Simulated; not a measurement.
# Scatterers in a linear Pb chain

Which defect blocks the current most, and in which spin?

Method: DFT LDA, plane waves, PAW; relaxation of a chain's period, in the first sound run; inputs show where later runs differ.

## (1) Set-up

The cell holds 1 atom: 1 Pb. Its edges and angles: a = 7.500 Å, b = 7.500 Å, c = 2.716 Å, α = 90.0°, β = 90.0°, γ = 90.0°. Vacuum lies along a and b. The structure's axis is c.

## (2) Relaxation of atoms and period

Band widths follow the bond lengths, so the chain is relaxed first. The atoms and the third cell vector are free; the box across stays fixed as vacuum. Moments are seeded so that a magnetic state can form if it lies lower. A Fermi-Dirac smearing is set since the result may be a metal. The pressure printed is a third of the stress's trace over the whole box, vacuum included; only the stress along the axis is relaxed.

Contents of input.yaml:

```yaml
crystal:
  lattice:
    - [7.5, 0.0, 0.0]
    - [0.0, 7.5, 0.0]
    - [0.0, 0.0, 2.7156]
  atoms:
    - { symbol: Pb, position: [0.5, 0.5, 0.0], spin: 0.5 }
magnetization:
  spin_polarized: true
kpoints:
  mp_grid: { grid: [1, 1, 30] }
scf:
  occupations: { method: fermi_dirac, width: 0.05 }
hamiltonian:
  xc: lda
relax:
  cell: { fix: [a, b, alpha, beta, gamma] }
  max_steps: 60
```

Launch:

```console
$ dft run input.yaml --threads 4 --pin off --max-ram 8192MiB --backend cpu --events-out ev --progress --plain --runs-dir out
```

Numbers of over 12 decimals in the logs are rounded to 6 here.

What it wrote:

```text
Engine: dft, aarch64-unknown-linux-gnu
Pseudopotentials: kind: paw
Pseudopotential: Pb, paw, valence charge 14, recommended cutoff 420 eV (normal), Pb.paw
Functional definition: SPW92
  exchange = slater_x
  correlation = pw_c
Crystal: 1 atoms, lattice volume = 152.752 Å³
Basis set: ecut = 420 eV, 3033 PW (Γ)
Bands: 12, of which v1, the nominal top of the filled ones, is band 7 counted from 1 (6 counted from 0)
Symmetry: 16 space group operations
Space group: P4/mmm (ITA 123), of the structure as read, at distance tolerance 5.3e-5 Å
Magnetic group: BNS 123.339 (UNI 999), of the structure as read, at distance tolerance 5.3e-5 Å
k-points: 16 of 30
Non-local potential: Pb, projectors of the file, l = 0: 2, l = 1: 2, l = 2: 2, l = 3: 2
PAW form: soft (Blöchl's): semilocal exchange-correlation on the pseudo side does not see the compensation charge
PAW frozen core: Pb, regenerated for the run's functional, and the local potential with it (the file was generated under x = pbe(κ = 0.804, μ = 0.219515), c = pbe(β = 0.066725))
PAW one-centre angular grid: Pb, 590 points (default); XC on 64 Gauss nodes
Initial density: superposition of atomic densities (neutral atoms: chi_scale 0, normalization atom)
Starting moments: Σ|m| = 0.5 μB on 1 of 1 site
Initial wavefunctions: pseudopotential atomic-orbital guess
Functional: x = slater, c = lda
iter 1 solved again at ethr=1.15e-3 eV; its pass at ethr=3.10e-3 eV (dr2=1.61e-1 eV) is discarded
SCF iter   1: F=—  HF=-11600.732542 eV  |F-HF|=—  |Δ(HF+E_count)|=         —  Δρ=1.03e-2 (↑1.03e-2 ↓8.36e-3)  dr2=1.63e-1  dr2_m=1.03e-1  M=0.055 μB ∫|m|=0.055 μB  β_m=0.30  ethr=1.15e-3  ⟨swp⟩=1.1  Hψ=3411  notcnv=0
preconditioner: auto → none  [insulator: Δε(μ)=0.195 eV  Ē_g=7.215 eV  σ=0.050 eV  W_gap=0.55  n_scr=12 (ndim 8)  ℏωp=5.0 eV  f_vac=0.596  D(μ)=1.00/eV (n_scr^D=4)  ε∞_Penn≈1.5]
SCF iter   2: F=—  HF=-11600.696633 eV  |F-HF|=—  |Δ(HF+E_count)|=   3.59e-2  Δρ=6.98e-3 (↑6.98e-3 ↓5.96e-3)  dr2=5.53e-2  dr2_m=5.19e-2  M=0.043 μB ∫|m|=0.043 μB  β_m=0.30  ethr=1.15e-3  ⟨swp⟩=1.6  Hψ=410  notcnv=0
SCF iter   3: F=—  HF=-11600.681245 eV  |F-HF|=—  |Δ(HF+E_count)|=   1.54e-2  Δρ=4.50e-3 (↑4.17e-3 ↓4.50e-3)  dr2=6.84e-4  dr2_m=2.60e-2  M=0.034 μB ∫|m|=0.034 μB  β_m=0.30  ethr=3.95e-4  ⟨swp⟩=2.9  Hψ=790  notcnv=0
SCF iter   4: F=—  HF=-11600.684722 eV  |F-HF|=—  |Δ(HF+E_count)|=   3.48e-3  Δρ=3.12e-3 (↑3.01e-3 ↓3.12e-3)  dr2=1.46e-4  dr2_m=1.31e-2  M=0.027 μB ∫|m|=0.027 μB  β_m=0.30  ethr=4.89e-6  ⟨swp⟩=1.8  Hψ=490  notcnv=0  defer=1
SCF iter   5: F=—  HF=-11600.686489 eV  |F-HF|=—  |Δ(HF+E_count)|=   1.77e-3  Δρ=2.17e-3 (↑2.17e-3 ↓2.16e-3)  dr2=2.14e-6  dr2_m=6.57e-3  M=0.022 μB ∫|m|=0.022 μB  β_m=0.30  ethr=1.04e-6  ⟨swp⟩=1.9  Hψ=490  notcnv=0  defer=1
SCF iter   6: F=—  HF=-11600.687347 eV  |F-HF|=—  |Δ(HF+E_count)|=   8.58e-4  Δρ=1.54e-3 (↑1.54e-3 ↓1.54e-3)  dr2=7.99e-8  dr2_m=3.31e-3  M=0.017 μB ∫|m|=0.017 μB  β_m=0.30  ethr=7.14e-10  ⟨swp⟩=3.8  Hψ=1721  notcnv=0
SCF iter   7: F=—  HF=-11600.687795 eV  |F-HF|=—  |Δ(HF+E_count)|=   4.48e-4  Δρ=1.09e-3 (↑1.09e-3 ↓1.09e-3)  dr2=3.07e-8  dr2_m=1.67e-3  M=0.014 μB ∫|m|=0.014 μB  β_m=0.30  ethr=5.71e-10  ⟨swp⟩=5.5  Hψ=1351  notcnv=0
Mixer restart at iter 7: flushing history
spin-set hold released at iteration 7 (site moments contracting): the magnetisation degrees of freedom join the quasi-Newton model from the next iteration; the mixer history was flushed
SCF iter   8: F=—  HF=-11600.688031 eV  |F-HF|=—  |Δ(HF+E_count)|=   2.37e-4  Δρ=7.76e-4 (↑7.76e-4 ↓7.76e-4)  dr2=1.52e-8  dr2_m=8.43e-4  M=0.011 μB ∫|m|=0.011 μB  β_m=0.65  ethr=2.19e-10  ⟨swp⟩=5.3  Hψ=1271  notcnv=0
SCF iter   9: F=—  HF=-11600.688310 eV  |F-HF|=—  |Δ(HF+E_count)|=   2.78e-4  Δρ=3.10e-5 (↑3.10e-5 ↓3.10e-5)  dr2=3.43e-11  dr2_m=1.34e-6  M=0.002 μB ∫|m|=0.002 μB  β_m=0.82  ethr=1.09e-10  ⟨swp⟩=5.7  Hψ=1404  notcnv=0
SCF iter  10: F=—  HF=-11600.688314 eV  |F-HF|=—  |Δ(HF+E_count)|=   4.45e-6  Δρ=1.40e-5 (↑1.40e-5 ↓1.40e-5)  dr2=7.50e-13  dr2_m=2.75e-7  M=0.001 μB ∫|m|=0.001 μB  β_m=0.91  ethr=1.00e-12  ⟨swp⟩=4.9  Hψ=1254  notcnv=0
SCF iter  11: F=—  HF=-11600.688315 eV  |F-HF|=—  |Δ(HF+E_count)|=   1.18e-6  Δρ=2.24e-7 (↑2.09e-7 ↓2.24e-7)  dr2=1.07e-12  dr2_m=6.55e-11  M=0.000 μB ∫|m|=0.000 μB  β_m=0.96  ethr=1.00e-12  ⟨swp⟩=4.9  Hψ=1254  notcnv=0
SCF iter  12: F=-11600.688315 eV  HF=-11600.688315 eV  |F-HF|=5.46e-12  |Δ(HF+E_count)|=  1.98e-10  Δρ=2.67e-8 (↑2.67e-8 ↓1.50e-8)  dr2=8.04e-13  dr2_m=4.24e-13  M=0.000 μB ∫|m|=0.000 μB  ethr=1.00e-12  ⟨swp⟩=2.0  Hψ=714  notcnv=0
WARN: the starting moments were not kept: the SCF closed with an absolute magnetisation of 1.2e-6 μB, where they sum to 0.5 μB in size (1 site). That is at most 0.1 of that sum. Measured as dr2_m measures the in/out step, that magnetisation stands 1.0e-13 eV from none, at or under the dr2_threshold of 1.0e-7 eV: it is no larger than a step whose dr2_m would equal this threshold. The system may hold no moment; this SC [...]
SCF 1 converged in 12 iterations: F = -11600.688315 eV  dr2 = 8.04e-13
  greatest PAW one-centre occupation: 0.979 electrons in one spin orbital (limit 2), on the Pb atom at site 0 (counted from 0), in its partial waves of l = 2
relax step   1: F+E_penalty+E_count = -11600.68831547 eV  Δ(F+E_penalty+E_count) = +0.000e0 eV  max|allowed force component| = 0.000e0 eV/Å  Δτ_max = 0.0000 Å  P = +0.792 GPa  Ω = 152.752 Å³  fix = [a, b, alpha, beta, gamma]  reactions: a +0.275, b +0.275 GPa  (12 SCF iters, dr2 threshold 1.00e-7 eV, accepted)
Crystal: 1 atoms, lattice volume = 157.594 Å³
Basis set: ecut = 420 eV, 3129 PW (Γ)
Initial density: handed on by an earlier stage of this run
Starting moments: Σ|m| = 0.5 μB on 1 of 1 site; this step starts from the density that it was given
Initial wavefunctions: those handed on with the density
iter 1 solved again at ethr=1.49e-5 eV; its pass at ethr=3.10e-3 eV (dr2=2.09e-3 eV) is discarded
SCF iter   1: F=—  HF=-11600.711014 eV  |F-HF|=—  |Δ(HF+E_count)|=         —  Δρ=5.58e-4 (↑4.77e-4 ↓5.58e-4)  dr2=2.48e-3  dr2_m=7.19e-5  M=-0.003 μB ∫|m|=0.003 μB  β_m=0.30  ethr=1.49e-5  ⟨swp⟩=2.2  Hψ=3434  notcnv=0
preconditioner: auto → none  [insulator: Δε(μ)=0.272 eV  Ē_g=17.876 eV  σ=0.050 eV  W_gap=0.74  n_scr=12 (ndim 8)  ℏωp=11.1 eV  f_vac=0.624  D(μ)=1.16/eV (n_scr^D=4)  ε∞_Penn≈1.4]
SCF iter   2: F=—  HF=-11600.710366 eV  |F-HF|=—  |Δ(HF+E_count)|=   6.48e-4  Δρ=3.34e-4 (↑3.00e-4 ↓3.34e-4)  dr2=7.44e-4  dr2_m=3.60e-5  M=-0.002 μB ∫|m|=0.002 μB  β_m=0.49  ethr=1.49e-5  ⟨swp⟩=1.4  Hψ=413  notcnv=0
[...]
SCF iter   2: F=—  HF=-11600.710418 eV  |F-HF|=—  |Δ(HF+E_count)|=   4.38e-7  Δρ=2.45e-5 (↑2.45e-5 ↓1.44e-5)  dr2=9.70e-7  dr2_m=2.09e-7  M=0.000 μB ∫|m|=0.000 μB  β_m=0.50  ethr=2.09e-8  ⟨swp⟩=2.0  Hψ=583  notcnv=0
iter 3 did not close the SCF: its close was put off for a magnetic moment that had not settled (scf_convergence_deferred on its scf_iter line)
SCF iter   3: F=-11600.710418 eV  HF=-11600.710418 eV  |F-HF|=3.33e-8  |Δ(HF+E_count)|=   1.62e-7  Δρ=6.42e-6 (↑6.42e-6 ↓4.42e-6)  dr2=4.72e-8  dr2_m=1.74e-8  M=0.000 μB ∫|m|=0.000 μB  β_m=0.61  ethr=4.22e-10  ⟨swp⟩=3.6  Hψ=1502  notcnv=0
iter 4 did not close the SCF: its close was put off for a magnetic moment that had not settled (scf_convergence_deferred on its scf_iter line)
SCF iter   4: F=-11600.710418 eV  HF=-11600.710418 eV  |F-HF|=4.64e-10  |Δ(HF+E_count)|=   3.67e-8  Δρ=7.55e-7 (↑7.55e-7 ↓5.63e-7)  dr2=6.26e-10  dr2_m=3.89e-10  M=0.000 μB ∫|m|=0.000 μB  β_m=0.66  ethr=3.37e-10  ⟨swp⟩=2.2  Hψ=1257  notcnv=0
iter 5 did not close the SCF: its close was put off for a magnetic moment that had not settled (scf_convergence_deferred on its scf_iter line)
SCF iter   5: F=-11600.710418 eV  HF=-11600.710418 eV  |F-HF|=1.06e-10  |Δ(HF+E_count)|=  6.80e-10  Δρ=2.15e-7 (↑2.15e-7 ↓1.91e-7)  dr2=8.67e-12  dr2_m=5.55e-11  M=0.000 μB ∫|m|=0.000 μB  β_m=0.83  ethr=4.47e-12  ⟨swp⟩=1.2  Hψ=1092  notcnv=0
SCF iter   6: F=-11600.710418 eV  HF=-11600.710418 eV  |F-HF|=5.46e-12  |Δ(HF+E_count)|=  1.56e-10  Δρ=3.82e-8 (↑3.51e-8 ↓3.82e-8)  dr2=5.90e-13  dr2_m=1.78e-12  M=0.000 μB ∫|m|=0.000 μB  ethr=1.00e-12  ⟨swp⟩=1.0  Hψ=1024  notcnv=0
the starting moments were not kept: the SCF closed with an absolute magnetisation of 3.0e-6 μB, where they sum to 0.5 μB in size (1 site). That is at most 0.1 of that sum. Measured as dr2_m measures the in/out step, that magnetisation stands 5.5e-13 eV from none, at or under the dr2_threshold of 5.9e-8 eV: it is no larger than a step whose dr2_m would equal this threshold.
SCF 3 converged in 6 iterations: F = -11600.710418 eV  dr2 = 5.90e-13
relax step   3: F+E_penalty+E_count = -11600.71041799 eV  Δ(F+E_penalty+E_count) = -2.614e-4 eV  max|allowed force component| = 0.000e0 eV/Å  Δτ_max = 0.0000 Å  P = +0.164 GPa  Ω = 157.218 Å³  energy of the carried Pulay correction = -1.035e-4 eV  fix = [a, b, alpha, beta, gamma]  reactions: a +0.275, b +0.275 GPa  (6 SCF iters, dr2 threshold 5.91e-8 eV, accepted)
[...]
relax step   4: F+E_penalty+E_count = -11600.71046251 eV  Δ(F+E_penalty+E_count) = -4.452e-5 eV  max|allowed force component| = 0.000e0 eV/Å  Δτ_max = 0.0000 Å  P = +0.186 GPa  Ω = 156.981 Å³  energy of the carried Pulay correction = -9.816e-5 eV  fix = [a, b, alpha, beta, gamma]  reactions: a +0.275, b +0.275 GPa  (6 SCF iters, dr2 threshold 8.80e-9 eV, accepted)
Initial wavefunctions: pseudopotential atomic-orbital guess (no wavefunctions were taken with the density)
iter 1 solved again at ethr=1.55e-7 eV; its pass at ethr=3.10e-3 eV (dr2=2.18e-5 eV) is discarded
SCF iter   1: F=—  HF=-11600.710557 eV  |F-HF|=—  |Δ(HF+E_count)|=         —  Δρ=1.07e-5 (↑1.07e-5 ↓1.07e-5)  dr2=1.09e-7  dr2_m=1.38e-12  M=0.000 μB ∫|m|=0.000 μB  β_m=0.30  ethr=1.55e-7  ⟨swp⟩=3.6  Hψ=3944  notcnv=0
preconditioner: auto → none  [insulator: Δε(μ)=0.280 eV  Ē_g=17.916 eV  σ=0.050 eV  W_gap=0.75  n_scr=12 (ndim 8)  ℏωp=11.1 eV  f_vac=0.621  D(μ)=1.15/eV (n_scr^D=4)  ε∞_Penn≈1.4]
SCF iter   2: F=—  HF=-11600.710559 eV  |F-HF|=—  |Δ(HF+E_count)|=   2.93e-6  Δρ=7.29e-6 (↑7.29e-6 ↓7.28e-6)  dr2=4.36e-8  dr2_m=8.62e-13  M=0.000 μB ∫|m|=0.000 μB  β_m=0.53  ethr=7.78e-10  ⟨swp⟩=2.2  Hψ=609  notcnv=0
SCF iter   3: F=—  HF=-11600.710563 eV  |F-HF|=—  |Δ(HF+E_count)|=   3.69e-6  Δρ=1.19e-6 (↑1.19e-6 ↓1.19e-6)  dr2=1.02e-9  dr2_m=1.53e-13  M=0.000 μB ∫|m|=0.000 μB  β_m=0.57  ethr=3.11e-10  ⟨swp⟩=2.4  Hψ=612  notcnv=0
SCF iter   4: F=—  HF=-11600.710563 eV  |F-HF|=—  |Δ(HF+E_count)|=   1.07e-7  Δρ=1.16e-7 (↑1.16e-7 ↓1.15e-7)  dr2=1.39e-11  dr2_m=3.77e-14  M=0.000 μB ∫|m|=0.000 μB  β_m=0.62  ethr=7.27e-12  ⟨swp⟩=2.8  Hψ=628  notcnv=0
SCF iter   5: F=-11600.710563 eV  HF=-11600.710563 eV  |F-HF|=3.09e-11  |Δ(HF+E_count)|=  9.84e-10  Δρ=2.26e-8 (↑2.26e-8 ↓2.22e-8)  dr2=5.94e-13  dr2_m=9.90e-15  M=0.000 μB ∫|m|=0.000 μB  ethr=1.00e-12  ⟨swp⟩=5.2  Hψ=1368  notcnv=0
the starting moments were not kept: the SCF closed with an absolute magnetisation of 2.2e-7 μB, where they sum to 0.5 μB in size (1 site). That is at most 0.1 of that sum. Measured as dr2_m measures the in/out step, that magnetisation stands 3.0e-15 eV from none, at or under the dr2_threshold of 1.0e-11 eV: it is no larger than a step whose dr2_m would equal this threshold.
SCF 5 converged in 5 iterations: F = -11600.710563 eV  dr2 = 5.94e-13
relax step   5: F+E_penalty+E_count = -11600.71056326 eV  Δ(F+E_penalty+E_count) = -1.008e-4 eV  max|allowed force component| = 0.000e0 eV/Å  Δτ_max = 0.0000 Å  P = +0.186 GPa  Ω = 156.981 Å³  fix = [a, b, alpha, beta, gamma]  reactions: a +0.275, b +0.275 GPa  stress off target by 7.18e-3 GPa on what of the cell is left free  SCF on the basis re-selected at this cell (its energy is not comparable with the rows above)  (5 SCF iters)
basis re-selected at this cell: Δ(F+E_penalty+E_count) = -1.008e-4 eV, ΔP = +0.000 GPa vs the last step (what re-selecting the basis moved, of the pressure what is left beyond the Pulay correction that the steps carried, after the strain that the cell walked since its last selection, with what the two solves' SCF thresholds leave and, on support functions, any second-order correction that the steps lacked; it is no measure of the basis error at this ecutwfc). This SCF's stress stands 7.18e-3 GPa from its target on what of the cell is left free (relax.cell.stress_tol is 5.00e-2 GPa) and its largest allowed force component is 0.00e0 eV/Å (relax.f_tol is 1.00e-2 eV/Å): [rest of the remark cut]
SCF converged after 5 iterations
Magnetization: 0.0000 μB (7.0000 up, 7.0000 down)
Absolute magnetization: 0.0000 μB (∫|ρ↑−ρ↓|, with the PAW one-centre terms)
Spin contamination: 0.0000 ħ² per cell (⟨S²⟩ above its minimum at these occupations)
Per-site moments (μB) at R_I (Å): [(4.956305752501901e-8, 1.151196)]
Free energy (F): -11600.710563 eV
Harris-Foulkes:  -11600.710563 eV  (|F-HF|=3.09e-11)
Internal energy: -11600.701066 eV  (E = F + TS)
E sigma→0 (E₀):  -11600.705815 eV
Entropy (-TS):   -0.009497 eV (-9.497 meV/atom)
Fermi energy:    -1.474014 eV
--- Per-component energies (eV) ---
  E_band       = -207.805443
  E_kinetic    = 289.896958
  E_local      = -2579.084418  (includes V_loc(G=0)·N_el)
  E_nonlocal   = 353.690012
  E_hartree    = 1098.634353
  E_xc         = -217.563746
  E_vxc        = -131.515228  (∫ρ·V_xc dr)
  E_paw        = -10103.363898  (= ΣΔE_a)
  E_vpaw       = -338.061537  (= ΣTr[D̂ρ^β])
  E_aug_tail   = 0.000046  (compensation charges beyond the density's cutoff)
  E_ewald      = -442.832661
  E_core_change = -0.077714  (= ΣΔE_core)
  E_smearing   = -0.009497  (= −TS)
  E_closure    = 0.000000  (closes the sum)
  Σ components = -11600.710563   (vs F -11600.710563, Δ=0.00e0)
--- Forces (eV/Å), atoms counted from 1 ---
  atom   1  Pb     0.00000000    -0.00000000     0.00000000
  max |Σ_I F_I| component: 1.89e-29 eV/Å
--- Stress (GPa, compression-positive) ---
        0.275465       0.000000      -0.000000
        0.000000       0.275465       0.000000
       -0.000000       0.000000       0.007175
  P = ⅓ Tr σ = 0.1860 GPa (1.860 kbar)
--- Relaxed structure (4 steps of the walk, 4 accepted, 1 SCFs on fresh bases) ---
  F+E_penalty+E_count = -11600.71056326 eV   max|allowed force component| = 0.000e0 eV/Å   (the final SCF, on the basis selected at the relaxed cell)
  cell:  # Å, volume = 156.9813 Å³
    - [7.5, 0, 0]
    - [0, 7.5, 0]
    - [0, 0, 2.790779]
  atoms:
    - { symbol: Pb, position: [0.5, 0.5, 0] }
```

Run time: 5.3 s. Hardware: 4 threads of Arm Neoverse V1, shared host; peak memory 0.38 GiB.

The steps of the relaxation:

```tsv
step	energy less that of the first step (eV)	largest force component (eV/Å)	pressure (GPa)	volume (Å³)
1	0.0000	0.0000	0.79	152.75
2	-0.0218	0.0000	0.13	157.59
3	-0.0221	0.0000	0.16	157.22
4	-0.0221	0.0000	0.19	156.98
5*	-0.0222	0.0000	0.19	156.98
```

Relaxation steps marked * repeat the geometry before them on a plane-wave basis chosen anew for their cell, so energy and pressure can jump there.

```tsv
cell as run	before	after	change
c (Å)	2.716	2.791	+2.8 %
```

The relaxed structure:

```
Pb
1.0
     7.50000    0.00000    0.00000
     0.00000    7.50000    0.00000
     0.00000    0.00000    2.79078
Pb
1
Direct
  0.50000 0.50000 0.00000
```

Numbers from this step:

| Property | Result |
| --- | --- |
| energy at zero smearing | -11600.7058 eV |
| cell length along the wire | 2.791 Å |

The cell's length comes to 2.791 Å with no moment.

(Part 1 of 4 ends here.)

[Logs are printed without paths, hosts, clocks, repeated set-up lines and the standing remarks that a program may print on its own settings, such as how far it seeks lower states.]

[Hosts, paths, dates, database ids (printed as entryN), source tags and the programs' standing remarks are cut or masked in the printed files.]
